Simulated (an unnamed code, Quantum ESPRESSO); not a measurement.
## InP (001), zinc blende: a film clamped to its substrate

A thin film takes the in-plane lattice of its substrate and is free along the normal. How do the free axis and the stress follow the misfit? The strained cell has c along the film normal; unstrained it is a = 4.1176 Å, b = 4.1176 Å, c = 5.8231 Å, α = 90.00°, β = 90.00°, γ = 90.00°, with 4 atoms.

Calculated with Quantum ESPRESSO 7.5, LDA, GBRV 1.5 ultrasoft potentials, cutoff 680 eV, Fermi–Dirac smearing 0.02 eV, k-mesh 7×7×5, no spin polarisation, no spin-orbit coupling.

Relaxed positions at 0 %:

```csv
atom,x,y,z
In,0.0000,0.0000,0.0000
In,0.5000,0.5000,0.5000
P,0.5000,0.0000,0.7500
P,0.0000,0.5000,0.2500
```

| ε∥ (%) | a (Å) | c (Å) | ε⊥ (%) | σ (GPa, tension positive) |
| --- | --- | --- | --- | --- |
| −3 | 3.9940 | 6.0100 | 3.209 | −3.14 |
| −2 | 4.0352 | 5.9477 | 2.139 | −2.04 |
| 0 | 4.1176 | 5.8212 | −0.033 | −0.01 |
| 1 | 4.1587 | 5.7549 | −1.171 | 0.89 |
| 2 | 4.1999 | 5.6885 | −2.311 | 1.76 |
| 3 | 4.2411 | 5.6205 | −3.479 | 2.56 |

**Question.** A film of this kind shows the reflection with d = c/4 at 2θ = 63.151° (Cu Kα1, λ = 1.5406 Å). What are its in-plane strain and stress?

Least squares with y = y0 + y1 ε + y2 ε² (ε in %) gives ε⊥ = −0.041 + (−1.1142) ε + (−0.0106) ε² and σ = −0.02 + (0.950) ε + (−0.030) ε² GPa. The linear terms put the ratio of free to applied strain at −1.114 and the biaxial modulus at 95 GPa.

Bragg's law gives c = 4λ/(2 sin θ) = 5.8844 Å, so ε⊥ = 1.053 %. Solving the quadratic for the root near zero gives ε∥ = −0.99 % and σ = −0.99 GPa. The run was made at −1 % and its stress is −1.00 GPa.

For a cubic crystal strained in (001), ε⊥/ε∥ = −R with R = 2C12/C11, the modulus is C11 + C12 − 2C12²/C11 = C11(1 + R/2 − R²/2), so C11 = 101 GPa and C12 = 56 GPa.

The negative ε² term means that the crystal stiffens in compression and softens in tension.

The same fit over all rows at other levels or in other programs gives the strain ratio = −1.117 with PBEsol (Quantum ESPRESSO, PseudoDojo), −1.103 with PBEsol (Quantum ESPRESSO, GBRV) and −1.119 with PBEsol (unnamed code).

Measured cost of this study's runs, whether or not they are used above (InP), on shared hosts:

| program | run | level | atoms | k-mesh | cutoff | hardware | runs | wall time |
| --- | --- | --- | --- | --- | --- | --- | --- | --- |
| unnamed code | cell relaxation | PBEsol | 2 | 8×8×8 | 600 eV | 8 threads of Arm Neoverse V1 | 1 | 2.3 s |
| unnamed code | cell relaxation and bands | PBEsol | 4 | 7×7×5 | 600 eV | 8 threads of Arm Neoverse V1 | 7 | 8.2 to 11 s each |

[Logs are printed without paths, hosts, clocks, repeated set-up lines and the standing remarks that a program may print on its own settings, such as how far it seeks lower states.]
